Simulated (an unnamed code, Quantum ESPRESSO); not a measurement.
# Work function of Mo(100), 5 layers, one monolayer of H on top sites, part 3 of 6

Wanted: work functions and the surface dipole of Mo(100), 5 layers, one monolayer of H on top sites at several levels, with their cost.

Quantum ESPRESSO 7.5; plane-wave DFT, PBE, GBRV ultrasoft pseudopotentials; geometry and cross-check by the unnamed code with PAW datasets.

So far. Step 4 (Electrostatic potential): The vacuum is flat to 0.8 meV/Å, so its level is well defined. Inside the slab the curve depends on the local part of the pseudopotentials; only the vacuum level has a meaning of its own. Step 5 (Planar and running averages): Where the running mean is not flat inside, average.x's window, rounded to the grid, doesn't match the spacings there.

**6. Density by pp.x**

The density shows how far the electrons spill into the vacuum.

File rho.in:

```
&inputpp
  prefix = 'scf'
  outdir = './out'
  filplot = 'rho.dat'
  plot_num = 0
/
```

Launch:

```
$ OMP_NUM_THREADS=1 mpirun -n 4 pp.x -in rho.in > rho.out
```

Output:

```text
[banner, memory and clock lines left out]
Program POST-PROC v.7.5 starts

          URL

     ./out/scf.save/

     IMPORTANT: XC functional enforced from input :
     Exchange-correlation= PBE
                           (   1   4   3   4   0   0   0)
     Any further DFT definition will be discarded
     Please, verify this is what you really want

     negative rho (up, down):  5.986E-03 0.000E+00

     Adding external electric field

     Computed dipole along edir(3) :
        Dipole               -0.2633 Ry au,         -0.6693 Debye
        Dipole field         -0.0020 Ry au,

        Potential amp.        0.1793 Ry
        Total length         45.8977 bohr

     Calling punch_plot, plot_num =   0
     Writing data to file  rho.dat
     Message from routine chdens:
     namelist plot not found or invalid, exiting
```

This step gave:

| Quantity | Value |
| --- | --- |
| electrons by integration | 71.00 e |

The valence density, planar mean oscillates, so the rows of the table below give means over windows of 1 Å about each position, cut where the curve ends. Its maxima inside the range that stand out by 2 % of the span (Å: e/Å³): 8.4: 1.08, 9.7: 1.09, 11.2: 1.09, 13.4: 1.10, 14.4: 1.09. Its minima: 9.1: 0.562, 10.7: 0.545, 12.3: 0.476, 13.8: 0.655.

Mean over planes. Valence density, planar mean against z; means over each step:

| z (Å) | valence density, planar mean (e/Å³) |
| --- | --- |
| 3 | 1.5e-5 |
| 4 | 1.2e-4 |
| 5 | 9.4e-4 |
| 6 | 0.00768 |
| 7 | 0.0794 |
| 8 | 0.838 |
| 9 | 0.789 |
| 10 | 1.01 |
| 11 | 0.854 |
| 12 | 0.771 |
| 13 | 1.02 |
| 14 | 0.880 |
| 15 | 0.730 |
| 16 | 0.140 |
| 17 | 0.0373 |
| 18 | 0.00191 |
| 19 | 8.3e-5 |

Valence density in the ca plane at fractional y = 0.000, with atoms of Mo and H within 0.2 Å of it. It is the smooth field of the valence electrons, not physical close to the nuclei.

Ten even steps from '0' (0.0 e/Å³) to '9' (5.1 e/Å³), each cell a mean:
```
16988200028895100059893111000000000000000000
02452100013541000014531000000000000000000000
00010000000000000000100000000000000000000000
00000000000000000000000000000000000000000000
00000000000000000000000000000000000000000000
01221000001221000011210000000000000000000000
04995100016983000037962000000000000000000000
17749200039477100168394122000000000000000000
```
Columns run along c (16.0 Å, from fractional 0.29 to 0.93 of the cell), rows up along a (3.1 Å). Atoms in or near the plane, at fractional coordinates: Mo at (0.33, 0.00), Mo at (0.45, 0.00), Mo at (0.58, 0.00), H at (0.65, 0.00).

The density integrates to 71.000 electrons, as the 71 of the input ask.

**7. Projected density of states**

projwfc.x splits the states by atom and orbital; the spilling says how much the atomic basis misses.

File pdos.in:

```
&projwfc
  prefix = 'scf'
  outdir = './out'
  filpdos = 'pdos'
  Emin = -4.917
  Emax = 7.083
  DeltaE = 0.1
  ngauss = 0
  degauss = 0.01
/
```

Launch:

```
$ OMP_NUM_THREADS=1 mpirun -n 4 projwfc.x -in pdos.in > pdos.out
```

Output:

```text
[banner, memory and clock lines left out]
Program PROJWFC v.7.5 starts

          URL

     ./out/scf.save/

     IMPORTANT: XC functional enforced from input :
     Exchange-correlation= PBE
                           (   1   4   3   4   0   0   0)
     Any further DFT definition will be discarded
     Please, verify this is what you really want

     negative rho (up, down):  5.986E-03 0.000E+00

     Adding external electric field

     Computed dipole along edir(3) :
        Dipole               -0.2633 Ry au,         -0.6693 Debye
        Dipole field         -0.0020 Ry au,

        Potential amp.        0.1793 Ry
        Total length         45.8977 bohr

     Gaussian broadening (read from input): ngauss,degauss=   0    0.010000

     Calling projwave ....
     one sub-group per band group will be used

     linear algebra parallelized on   4 procs

  Problem Sizes
  natomwfc =           66
  nx       =           33
  nbnd     =           43
  nkstot   =           34
  npwx     =         1903
  nkb      =           92

     Atomic states used for projection
     (read from pseudopotential files):

     state #   1: atom   1 (Mo ), wfc  1 (l=0 m= 1)
     state #   2: atom   1 (Mo ), wfc  2 (l=1 m= 1)
     state #   3: atom   1 (Mo ), wfc  2 (l=1 m= 2)
     state #   4: atom   1 (Mo ), wfc  2 (l=1 m= 3)
     state #   5: atom   1 (Mo ), wfc  3 (l=2 m= 1)
     state #   6: atom   1 (Mo ), wfc  3 (l=2 m= 2)
     state #   7: atom   1 (Mo ), wfc  3 (l=2 m= 3)
     state #   8: atom   1 (Mo ), wfc  3 (l=2 m= 4)
     state #   9: atom   1 (Mo ), wfc  3 (l=2 m= 5)
     state #  10: atom   1 (Mo ), wfc  4 (l=0 m= 1)
     state #  11: atom   1 (Mo ), wfc  5 (l=1 m= 1)
     state #  12: atom   1 (Mo ), wfc  5 (l=1 m= 2)
     state #  13: atom   1 (Mo ), wfc  5 (l=1 m= 3)
     state #  14: atom   2 (Mo ), wfc  1 (l=0 m= 1)
     state #  15: atom   2 (Mo ), wfc  2 (l=1 m= 1)
     state #  16: atom   2 (Mo ), wfc  2 (l=1 m= 2)
     state #  17: atom   2 (Mo ), wfc  2 (l=1 m= 3)
     state #  18: atom   2 (Mo ), wfc  3 (l=2 m= 1)
     state #  19: atom   2 (Mo ), wfc  3 (l=2 m= 2)
     state #  20: atom   2 (Mo ), wfc  3 (l=2 m= 3)
     state #  21: atom   2 (Mo ), wfc  3 (l=2 m= 4)
     state #  22: atom   2 (Mo ), wfc  3 (l=2 m= 5)
     state #  23: atom   2 (Mo ), wfc  4 (l=0 m= 1)
     state #  24: atom   2 (Mo ), wfc  5 (l=1 m= 1)
     state #  25: atom   2 (Mo ), wfc  5 (l=1 m= 2)
     state #  26: atom   2 (Mo ), wfc  5 (l=1 m= 3)
     state #  27: atom   3 (Mo ), wfc  1 (l=0 m= 1)
     state #  28: atom   3 (Mo ), wfc  2 (l=1 m= 1)
     state #  29: atom   3 (Mo ), wfc  2 (l=1 m= 2)
     state #  30: atom   3 (Mo ), wfc  2 (l=1 m= 3)
     state #  31: atom   3 (Mo ), wfc  3 (l=2 m= 1)
     state #  32: atom   3 (Mo ), wfc  3 (l=2 m= 2)
     state #  33: atom   3 (Mo ), wfc  3 (l=2 m= 3)
     state #  34: atom   3 (Mo ), wfc  3 (l=2 m= 4)
     state #  35: atom   3 (Mo ), wfc  3 (l=2 m= 5)
     state #  36: atom   3 (Mo ), wfc  4 (l=0 m= 1)
     state #  37: atom   3 (Mo ), wfc  5 (l=1 m= 1)
     state #  38: atom   3 (Mo ), wfc  5 (l=1 m= 2)
     state #  39: atom   3 (Mo ), wfc  5 (l=1 m= 3)
     state #  40: atom   4 (Mo ), wfc  1 (l=0 m= 1)
     state #  41: atom   4 (Mo ), wfc  2 (l=1 m= 1)
     state #  42: atom   4 (Mo ), wfc  2 (l=1 m= 2)
     state #  43: atom   4 (Mo ), wfc  2 (l=1 m= 3)
     state #  44: atom   4 (Mo ), wfc  3 (l=2 m= 1)
     state #  45: atom   4 (Mo ), wfc  3 (l=2 m= 2)
     state #  46: atom   4 (Mo ), wfc  3 (l=2 m= 3)
     state #  47: atom   4 (Mo ), wfc  3 (l=2 m= 4)
     state #  48: atom   4 (Mo ), wfc  3 (l=2 m= 5)
     state #  49: atom   4 (Mo ), wfc  4 (l=0 m= 1)
     state #  50: atom   4 (Mo ), wfc  5 (l=1 m= 1)
     state #  51: atom   4 (Mo ), wfc  5 (l=1 m= 2)
     state #  52: atom   4 (Mo ), wfc  5 (l=1 m= 3)
     state #  53: atom   5 (Mo ), wfc  1 (l=0 m= 1)
     state #  54: atom   5 (Mo ), wfc  2 (l=1 m= 1)
     state #  55: atom   5 (Mo ), wfc  2 (l=1 m= 2)
     state #  56: atom   5 (Mo ), wfc  2 (l=1 m= 3)
     state #  57: atom   5 (Mo ), wfc  3 (l=2 m= 1)
     state #  58: atom   5 (Mo ), wfc  3 (l=2 m= 2)
     state #  59: atom   5 (Mo ), wfc  3 (l=2 m= 3)
     state #  60: atom   5 (Mo ), wfc  3 (l=2 m= 4)
     state #  61: atom   5 (Mo ), wfc  3 (l=2 m= 5)
     state #  62: atom   5 (Mo ), wfc  4 (l=0 m= 1)
     state #  63: atom   5 (Mo ), wfc  5 (l=1 m= 1)
     state #  64: atom   5 (Mo ), wfc  5 (l=1 m= 2)
     state #  65: atom   5 (Mo ), wfc  5 (l=1 m= 3)
     state #  66: atom   6 (H  ), wfc  1 (l=0 m= 1)

[... projections of each state ...]
Lowdin Charges:

     Atom #   1: total charge =  13.9155, s =  2.3166,
     Atom #   1: total charge =  13.9155, p =  6.6985, pz=  2.1631, px=  2.2677, py=  2.2677,
     Atom #   1: total charge =  13.9155, d =  4.9004, dz2=  0.8081, dxz=  1.0641, dyz=  1.0641, dx2-y2=  0.9636, dxy=  1.0006,
     Atom #   2: total charge =  14.0631, s =  2.2525,
     Atom #   2: total charge =  14.0631, p =  6.9673, pz=  2.3334, px=  2.3169, py=  2.3169,
     Atom #   2: total charge =  14.0631, d =  4.8433, dz2=  0.7849, dxz=  1.1155, dyz=  1.1155, dx2-y2=  0.7553, dxy=  1.0721,
     Atom #   3: total charge =  13.9677, s =  2.2344,
     Atom #   3: total charge =  13.9677, p =  6.9165, pz=  2.3071, px=  2.3047, py=  2.3047,
     Atom #   3: total charge =  13.9677, d =  4.8168, dz2=  0.8469, dxz=  1.0444, dyz=  1.0444, dx2-y2=  0.8484, dxy=  1.0325,
     Atom #   4: total charge =  14.0949, s =  2.2555,
     Atom #   4: total charge =  14.0949, p =  6.9435, pz=  2.3290, px=  2.3073, py=  2.3073,
     Atom #   4: total charge =  14.0949, d =  4.8959, dz2=  0.8007, dxz=  1.0966, dyz=  1.0966, dx2-y2=  0.7477, dxy=  1.1542,
     Atom #   5: total charge =  13.8943, s =  2.3381,
     Atom #   5: total charge =  13.8943, p =  6.7479, pz=  2.2912, px=  2.2284, py=  2.2284,
     Atom #   5: total charge =  13.8943, d =  4.8083, dz2=  1.0971, dxz=  0.8977, dyz=  0.8977, dx2-y2=  0.8743, dxy=  1.0414,
     Atom #   6: total charge =   0.9794, s =  0.9794,
     Atom #   6: total charge =   0.9794, p =  0.0000, pz=  0.0000, px=  0.0000, py=  0.0000,
     Atom #   6: total charge =   0.9794, d =  0.0000, dz2=  0.0000, dxz=  0.0000, dyz=  0.0000, dx2-y2=  0.0000, dxy=  0.0000,
     Spilling Parameter:   0.0012
```

Numbers from this step:

* spilling of the projection: 0.0012

Projected DOS an atom over height of the atomic layer and energy from the Fermi level. Columns are the atomic layers from the bottom up.

Values in states/eV, 22 rows by 6 columns, each cell a mean:
```
2.12 1.03 1.39 0.75 1.27 0.01
1.57 0.51 0.95 0.35 1.54 0.04
2.31 0.56 0.93 0.56 2.54 0.10
2.15 0.56 0.59 0.61 1.23 0.08
1.78 0.90 0.64 1.10 1.10 0.18
1.33 1.02 1.22 1.44 1.41 0.45
1.24 1.04 1.02 1.19 1.24 0.15
1.38 1.22 1.15 1.23 1.53 0.30
1.38 1.78 1.59 1.74 1.92 0.43
1.00 1.67 1.16 1.41 1.23 0.21
1.28 2.10 1.55 1.81 1.50 0.23
0.79 1.31 1.51 1.29 0.90 0.08
0.34 0.96 1.31 0.92 0.45 0.05
0.44 1.24 1.57 1.10 0.50 0.05
0.13 0.29 0.36 0.28 0.15 0.02
0.05 0.12 0.16 0.12 0.06 0.00
0.03 0.07 0.08 0.06 0.03 0.00
0.04 0.08 0.10 0.08 0.04 0.00
0.01 0.01 0.02 0.01 0.01 0.00
0.00 0.00 0.00 0.00 0.00 0.00
0.00 0.00 0.00 0.00 0.00 0.00
0.00 0.00 0.00 0.00 0.00 0.00
```
Columns: height of the atomic layer (Å) from 8.3 to 16.3 (not evenly spaced); rows upwards: energy from the Fermi level (eV) from -8.00 to 1.00.

The atomic orbitals miss 0.1 % of the occupied states; for empty states the projections can miss much more.

**8. Self-consistent run: open boundaries by the effective screening medium**

Open boundaries by another road: assume_isolated = 'esm' with bc1, the slab centred on z = 0.

File esm.in:

```
&control
  prefix = 'esm'
  outdir = './out'
  pseudo_dir = './pseudo'
  calculation = 'scf'
  tprnfor = .true.
/
&system
  ibrav = 0
  nat = 6
  ntyp = 2
  ecutwfc = 40
  ecutrho = 200
  occupations = 'smearing'
  smearing = 'mv'
  degauss = 0.02
  assume_isolated = 'esm'
  esm_bc = 'bc1'
/
&electrons
  conv_thr = 1e-07
  mixing_beta = 0.4
  electron_maxstep = 120
  mixing_mode = 'local-TF'
/
ATOMIC_SPECIES
  Mo  95.9500  mo_pbe_v1.uspp.F.UPF
  H   1.0080  h_pbe_v1.4.uspp.F.UPF
CELL_PARAMETERS angstrom
  3.15000000000000 0.00000000000000 0.00000000000000
  0.00000000000000 3.15000000000000 0.00000000000000
  0.00000000000000 0.00000000000000 25.30000000000000
ATOMIC_POSITIONS crystal
  Mo  0.000000000000 0.000000000000 -0.158505211753
  Mo  0.500000000000 0.500000000000 -0.096252247353
  Mo  0.000000000000 0.000000000000 -0.033999282853
  Mo  0.500000000000 0.500000000000 0.031580707475
  Mo  -0.000000000000 0.000000000000 0.089949612318
  H   -0.000000000000 0.000000000000 0.158505211753
K_POINTS automatic
  8 8 1 0 0 0
```

Launch:

```
$ OMP_NUM_THREADS=1 mpirun -n 4 pw.x -nk 4 -in esm.in > esm.out
```

Output:

```text
[banner, memory and clock lines left out]
Program PWSCF v.7.5 starts
[citation notice left out]

[...]
Message from routine setup:
[...]
bravais-lattice index     =            0
     lattice parameter (alat)  =       5.9526  a.u.
     unit-cell volume          =    1694.0968 (a.u.)^3
     number of atoms/cell      =            6
     number of atomic types    =            2
     number of electrons       =        71.00
     number of Kohn-Sham states=           43
     kinetic-energy cutoff     =      40.0000  Ry
     charge density cutoff     =     200.0000  Ry
     scf convergence threshold =      1.0E-07
     mixing beta               =       0.4000
     number of iterations used =            8  local-TF  mixing
     Exchange-correlation=  SLA  PW   PBX  PBC
                           (   1   4   3   4   0   0   0)

     Effective Screening Medium Method
     Boundary Conditions: Vacuum-Slab-Vacuum
     total charge in unit cell        =   0.0000
     grid points for fit at edges     =        4

[...]
PseudoPot. # 1 for Mo read from file:
     ./pseudo/mo_pbe_v1.uspp.F.UPF
     Pseudo is Ultrasoft + core correction, Zval = 14.0
     Generated by new atomic code, or converted to UPF format
     Using radial grid of  889 points,  6 beta functions with:
                l(1) =   0
                l(2) =   0
                l(3) =   1
                l(4) =   1
                l(5) =   2
                l(6) =   2
     Q(r) pseudized with  6 coefficients,  rinner =    1.000   1.000   1.000
                                                       1.000   1.000

     PseudoPot. # 2 for H  read from file:
     ./pseudo/h_pbe_v1.4.uspp.F.UPF
     Pseudo is Ultrasoft, Zval =  1.0
     Generated by new atomic code, or converted to UPF format
     Using radial grid of  615 points,  2 beta functions with:
                l(1) =   0
                l(2) =   0
     Q(r) pseudized with  8 coefficients,  rinner =    0.700

     atomic species   valence    mass     pseudopotential
     Mo               14.00    95.95000     Mo( 1.00)
     H                 1.00     1.00800     H ( 1.00)

      8 Sym. Ops. (no inversion) found

[...]
number of k points=    15  Marzari-Vanderbilt smearing, width (Ry)=  0.0200
[...]
Dense  grid:    80871 G-vectors     FFT dimensions: (  27,  27, 216)

     Smooth grid:    57637 G-vectors     FFT dimensions: (  24,  24, 200)

     Initial potential from superposition of free atoms

     starting charge      70.9947, renormalised to      71.0000

     negative rho (up, down):  5.619E-03 0.000E+00
     Starting wfcs are   66 randomized atomic wfcs

     Self-consistent Calculation

     iteration #  1     ecut=    40.00 Ry     beta= 0.40
     Davidson diagonalization with overlap
     ethr =  1.00E-02,  avg # of iterations =  1.1

     negative rho (up, down):  3.946E-03 0.000E+00

     total energy              =    -697.38620729 Ry
     estimated scf accuracy    <       3.91344721 Ry

     iteration #  2     ecut=    40.00 Ry     beta= 0.40
[...]
negative rho (up, down):  3.075E-03 0.000E+00

[...]
total energy              =    -697.46476055 Ry
     estimated scf accuracy    <       0.62316460 Ry

     iteration #  3     ecut=    40.00 Ry     beta= 0.40
[...]
negative rho (up, down):  1.837E-03 0.000E+00

[...]
total energy              =    -697.50491623 Ry
     estimated scf accuracy    <       0.37379153 Ry

     iteration #  4     ecut=    40.00 Ry     beta= 0.40
[...]
negative rho (up, down):  5.557E-04 0.000E+00

[...]
total energy              =    -697.46484071 Ry
     estimated scf accuracy    <       0.20911750 Ry

     iteration #  5     ecut=    40.00 Ry     beta= 0.40
[...]
c_bands:  1 eigenvalues not converged
[...]
negative rho (up, down):  5.607E-04 0.000E+00

[...]
total energy              =    -697.52112854 Ry
     estimated scf accuracy    <       0.34159068 Ry

     iteration #  6     ecut=    40.00 Ry     beta= 0.40
[...]
negative rho (up, down):  2.513E-04 0.000E+00

[...]
total energy              =    -697.53168466 Ry
     estimated scf accuracy    <       0.04332788 Ry

[...]
iteration # 32     ecut=    40.00 Ry     beta= 0.40
[...]
negative rho (up, down):  6.027E-03 0.000E+00

[...]
total energy              =    -697.53361496 Ry
     estimated scf accuracy    <       0.00000024 Ry

     iteration # 33     ecut=    40.00 Ry     beta= 0.40
[...]
negative rho (up, down):  6.024E-03 0.000E+00

[...]
total energy              =    -697.53361637 Ry
     estimated scf accuracy    <       0.00000037 Ry

     iteration # 34     ecut=    40.00 Ry     beta= 0.40
[...]
negative rho (up, down):  6.019E-03 0.000E+00

[...]
total energy              =    -697.53361935 Ry
     estimated scf accuracy    <       0.00000027 Ry

     iteration # 35     ecut=    40.00 Ry     beta= 0.40
[...]
negative rho (up, down):  5.999E-03 0.000E+00

[...]
End of self-consistent calculation

          k = 0.0000 0.0000 0.0000 (  7181 PWs)   bands (ev):

   -66.4533 -66.2478 -66.1174 -66.0446 -65.8447 -40.6824 -40.6012 -40.6012
   -40.4980 -40.3101 -40.3101 -40.2916 -40.1309 -40.1309 -39.9947 -39.8257
   -39.8257 -39.7247 -39.6332 -39.6332 -11.7384 -10.2800 -10.1342  -9.9853
    -9.1635  -8.8775  -8.6316  -7.8315  -7.5233  -6.4579  -6.4579  -6.1168
    -5.9929  -5.9929  -5.4887  -5.3617  -5.3446  -5.2270  -5.2270  -4.1091
    -3.9999  -3.7810  -3.7810

          k = 0.0000 0.1250 0.0000 (  7196 PWs)   bands (ev):

   -66.4397 -66.2416 -66.1072 -66.0514 -65.8537 -40.7152 -40.6983 -40.5711
   -40.4615 -40.3910 -40.2874 -40.2490 -40.1952 -40.1261 -39.9323 -39.8671
   -39.8446 -39.6992 -39.6586 -39.6481 -11.4309 -10.0865  -9.9352  -9.7471
    -9.0604  -8.7844  -8.4989  -7.8048  -7.4395  -6.7520  -6.6817  -6.5857
    -5.9386  -5.8983  -5.8061  -5.5161  -5.1859  -4.6923  -4.6227  -4.5477
    -4.2953  -3.7774  -3.3361

[...]
the Fermi energy is    -5.2701 ev

!    total energy              =    -697.53361100 Ry
     estimated scf accuracy    <       0.00000007 Ry
     smearing contrib. (-TS)   =      -0.00243915 Ry
     internal energy E=F+TS    =    -697.53117185 Ry

     The total energy is F=E-TS. E is the sum of the following terms:
     one-electron contribution =    8962.91786493 Ry
     hartree contribution      =   -4505.48250461 Ry
     xc contribution           =     -97.08107873 Ry
     ewald contribution        =   -5057.88545344 Ry

     convergence has been achieved in  35 iterations

     negative rho (up, down):  5.999E-03 0.000E+00

     Forces acting on atoms (cartesian axes, Ry/au):

     atom    1 type  1   force =     0.00000000    0.00000000    0.05256414
     atom    2 type  1   force =     0.00000000    0.00000000   -0.03867517
     atom    3 type  1   force =     0.00000000    0.00000000   -0.01385365
     atom    4 type  1   force =     0.00000000    0.00000000   -0.00043217
     atom    5 type  1   force =     0.00000000    0.00000000   -0.00003979
     atom    6 type  2   force =     0.00000000    0.00000000    0.00024385

     Total force =     0.066715     Total SCF correction =     0.002195

[...]
```

Read from the output:

* free energy: -9490.4283 eV
* Fermi energy: -5.270 eV
* vacuum line at the lower end of the cell, over the Fermi level: 3.999 eV
* vacuum line at the upper end of the cell, over the Fermi level: 6.541 eV

The potential energy, planar mean oscillates, so the rows of the table below give means over windows of 1.64 Å about each position, cut where the curve ends. Its maxima inside the range that stand out by 2 % of the span (Å: eV): -3.3: -8.17, -1.6: -8.39, 0.0: -6.85, 1.5: -10.0. Its minima: -4.0: -23.5, -2.5: -24.0, -0.8: -23.9, 0.8: -23.9, 2.2: -23.7.

Electrostatic potential energy of an electron; zero at the Fermi level. The potential energy, planar mean by z; means over each step:

| z (Å) | potential energy, planar mean (eV) |
| --- | --- |
| -11.83 | 4.00 |
| -10.19 | 4.00 |
| -8.55 | 3.99 |
| -6.91 | 3.88 |
| -5.27 | -0.197 |
| -3.63 | -15.6 |
| -1.99 | -16.2 |
| -0.35 | -15.2 |
| 1.29 | -17.3 |
| 2.93 | -8.44 |
| 4.57 | 5.29 |
| 6.21 | 6.53 |
| 7.85 | 6.54 |
| 9.49 | 6.54 |
| 11.13 | 6.54 |

The vacuum levels are read from the outermost 0.7 Å of the cell on either side.

The run needed 35 iterations to bring the estimated error under 1e-07 Ry; the largest force on any atom, held or free, is 1.35 eV/Å.

The upper level is 6.541 eV against 6.542 eV from the periodic run.

(Continued in part 4 of 6.)

[Logs are printed without paths, hosts, clocks, repeated set-up lines and the standing remarks that a program may print on its own settings, such as how far it seeks lower states.]

[Hosts, paths, dates, database ids (printed as entryN), source tags and the programs' standing remarks are cut or masked in the printed files.]

[Maps of the electrostatic potential energy from the unnamed code leave out the sawtooth potential of an applied field or a dipole correction, so their vacuum need not be flat; planar profiles and work functions include it.]
